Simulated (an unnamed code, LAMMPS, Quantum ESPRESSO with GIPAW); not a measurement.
# Si5Al8Sr5O27: predicting 17O, 27Al and 87Sr parameters site by site

The model is an aluminosilicate glass of 45 atoms, Si5Al8Sr5O27, relaxed by DFT.

```csv
atom,surroundings,further,mean bond (Å),bridge angle (°)
Al6,Al[5],"next 4 Al, 3 Si (an anion bridges three) (a shared edge)",1.883,151
Al7,Al[4],"next 4 Al, 1 Si (an anion bridges three)",1.801,124
Al8,Al[5],"next 5 Al, 2 Si (an anion bridges three) (a shared edge)",1.874,155
Al9,Al[4],"next 4 Al, 1 Si (an anion bridges three)",1.777,163
Al10,Al[4],"next 3 Al, 1 Si (an anion bridges three)",1.775,134
Al11,Al[4],"next 3 Al, 2 Si (an anion bridges three)",1.794,119
Al12,Al[4],"next 1 Al, 3 Si (an anion bridges three)",1.815,154
Al13,Al[4],next 4 Si,1.779,128
Sr14,Sr[6],-,2.572,-
Sr15,Sr[8],-,2.822,-
Sr16,Sr[8],-,2.740,-
Sr17,Sr[8],-,2.702,-
Sr18,Sr[6],-,2.628,-
O19,bridging Al-O-Si,near 1 Sr,1.693,137
O20,non-bridging Si-O,near 2 Sr,1.610,-
O21,bridging Al-O-Si,-,1.687,176
O22,bridging Al-O-Al,near 1 Sr,1.771,125
O23,bridging Al-O-Si,near 2 Sr,1.727,125
O24,O on 3 (AlSiSi),-,1.827,-
O25,bridging Al-O-Si,near 1 Sr,1.699,137
O26,bridging Al-O-Si,-,1.693,129
O27,O on 3 (AlAlAl),near 1 Sr,1.935,-
O28,bridging Al-O-Al,near 2 Sr,1.790,168
O29,non-bridging Al-O,near 2 Sr,1.702,-
O30,bridging Al-O-Si,near 2 Sr,1.713,163
O31,O on 3 (AlAlSi),-,1.817,-
O32,bridging Al-O-Si,near 1 Sr,1.707,126
O33,bridging Si-O-Si,-,1.627,145
O34,O on 3 (AlAlAl),-,1.808,-
O35,bridging Al-O-Si,near 2 Sr,1.762,107
O36,bridging Al-O-Si,near 1 Sr,1.724,115
O37,bridging Al-O-Si,near 2 Sr,1.738,144
O38,non-bridging Al-O,near 3 Sr,1.727,-
O39,bridging Al-O-Si,near 1 Sr,1.719,143
O40,bridging Al-O-Si,near 1 Sr,1.698,141
O41,non-bridging Si-O,near 3 Sr,1.662,-
O42,bridging Al-O-Al,near 2 Sr,1.786,111
O43,bridging Al-O-Si,near 1 Sr,1.710,142
O44,O on 3 (AlAlAl),near 1 Sr,1.855,-
O45,non-bridging Al-O,near 4 Sr,1.754,-
```

Estimate the calculated NMR parameters of the sites listed (PBE; shieldings by GIPAW, field gradients by a separate PAW run).

Reference lines, from the same functional and files: 27Al: δ = (560.1 − σ) / 0.902, zero at aqueous Al3+, fitted to 7 measured sites in Al2O3, Al2PO4(OH)3, Al2SiO5, AlOOH, AlPO4 and Na2Al2B2O7, with a scatter of 4.0 ppm (standard error over the points kept). Those crystals were relaxed in atoms and cell by the unnamed code on the PAW set used for this model (soft_1). The σ that goes into the line is σ_iso plus the shape term of a spherical sample, 8.2 ppm here. Of the shifts, some of 27Al (fitted from 12.6 to 70.3 ppm) lie beyond the fitted range, where the error can exceed the scatter.

σ_iso holds no macroscopic shape term. C_Q is for 17O, 27Al and 87Sr.

| atom | σ_iso (ppm) | span (ppm) | δ_iso (ppm) | C_Q (MHz) | η_Q |
| --- | --- | --- | --- | --- | --- |
| Al6 | 519.0 | 62.0 | 36.4 | -3.03 | 0.61 |
| Al7 | 489.7 | 19.4 | 68.9 | 7.32 | 0.13 |
| Al8 | 516.6 | 76.0 | 39.1 | -5.22 | 0.28 |
| Al9 | 485.5 | 70.3 | 73.5 | -8.42 | 0.57 |
| Al10 | 470.5 | 48.0 | 90.2 | -7.85 | 0.50 |
| Al11 | 483.7 | 72.0 | 75.6 | 10.13 | 0.43 |
| Al12 | 492.3 | 125.3 | 66.0 | 19.43 | 0.65 |
| Al13 | 493.8 | 40.4 | 64.4 | 5.68 | 0.87 |
| Sr14 | 2848 | 131 | - | 28.0 | 0.32 |
| Sr15 | 2920 | 143 | - | -56.4 | 0.63 |
| Sr16 | 2835 | 266 | - | 59.1 | 0.26 |
| Sr17 | 2868 | 79 | - | 39.2 | 0.60 |
| Sr18 | 2867 | 415 | - | -85.0 | 0.59 |
| O19 | 193.3 | - | - | -4.23 | 0.14 |
| O20 | 111.4 | - | - | -3.62 | 0.39 |
| O21 | 167.0 | - | - | -4.87 | 0.18 |
| O22 | 142.7 | - | - | -2.69 | 0.15 |
| O23 | 182.5 | - | - | -4.10 | 0.47 |
| O24 | 163.3 | - | - | 5.70 | 0.70 |
| O25 | 182.6 | - | - | -3.92 | 0.64 |
| O26 | 198.4 | - | - | -4.13 | 0.58 |
| O27 | 140.2 | - | - | -2.70 | 0.78 |
| O28 | 181.1 | - | - | -3.53 | 0.26 |
| O29 | 36.5 | - | - | -1.62 | 0.51 |
| O30 | 195.1 | - | - | -4.61 | 0.32 |
| O31 | 164.9 | - | - | 4.33 | 0.90 |
| O32 | 182.7 | - | - | -4.03 | 0.38 |
| O33 | 181.2 | - | - | -5.83 | 0.21 |
| O34 | 181.2 | - | - | 4.15 | 0.20 |
| O35 | 157.7 | - | - | -3.61 | 0.73 |
| O36 | 191.3 | - | - | -3.48 | 0.53 |
| O37 | 169.8 | - | - | -4.28 | 0.55 |
| O38 | 48.8 | - | - | -1.94 | 0.66 |
| O39 | 158.2 | - | - | -4.17 | 0.64 |
| O40 | 149.6 | - | - | -4.42 | 0.63 |
| O41 | 86.1 | - | - | -3.07 | 0.19 |
| O42 | 181.7 | - | - | 2.20 | 0.23 |
| O43 | 164.0 | - | - | -4.09 | 0.22 |
| O44 | 181.7 | - | - | 3.15 | 0.38 |
| O45 | 60.0 | - | - | 2.11 | 0.64 |

Non-bridging oxygens have smaller couplings than bridging ones (mean P_Q 2.6 against 4.1 MHz), as their bonds to the modifiers are more ionic. Al-O-Si bridges have a mean P_Q of 4.3 MHz and Si-O-Si bridges 5.9 MHz, the drop that parts them in ¹⁷O MQMAS. Higher coordination shields Al: the mean shift drops by 35 ppm for each further neighbour. The 87Sr classes overlap, and bond length explains only part of their spread (correlation with the shift (read from the shieldings) -0.60 over 5 atoms). The shares of structural units belong to this one small cell, cooled at 50 K/ps, and are not those of a real glass; strain and the lack of motion tend to raise C_Q of tetrahedral and modifier sites. Non-bridging oxygen on aluminium is rare in real glasses unless modifiers are in large excess, and a fast quench makes more of it. In tests on four oxide crystals this set-up gave field gradients 4 to 9 % above those of a second PAW code at oxygen, and 6 % below at Al in corundum. Semilocal functionals place the empty d states of Sr too low, which deshields neighbouring O and F too much. The response used a single k-point, (¼, ¼, ¼). In tests on three oxide cells of about 25 atoms that left errors of 1 to 3.5 ppm on Si and Al, under 1 ppm on B, Li and H and 5 to 12 ppm on O (r.m.s., against a shifted 2×2×2 mesh); other nuclei were not tested. Spans missed by up to 10 ppm on Si and Al and by tens of ppm on O, so none are given for anions.

Wall times in the study that this comes from, which may hold more runs than are used here (PBE, Sr5Al8Si5O27, 45 atoms), on shared hosts:

| program | run | k-mesh | cutoff | hardware | wall time |
| --- | --- | --- | --- | --- | --- |
| unnamed code | SCF and fields at the nuclei | 2×2×2 | 420 eV | 4 threads of Arm Neoverse V1 | 34 s |

Each time is that of one step. Some steps read the files of earlier runs, which need not all be listed here.

[Logs are printed without paths, hosts, clocks, repeated set-up lines and the standing remarks that a program may print on its own settings, such as how far it seeks lower states.]

[Hosts, paths, dates, database ids (printed as entryN), source tags and the programs' standing remarks are cut or masked in the printed files.]

[Where a shifted k mesh is named, it is that of the shielding runs; field gradients and relaxations by the unnamed code can have run on the unshifted mesh.]

[This study's Quantum ESPRESSO runs used a patched development version (8.0dev).]
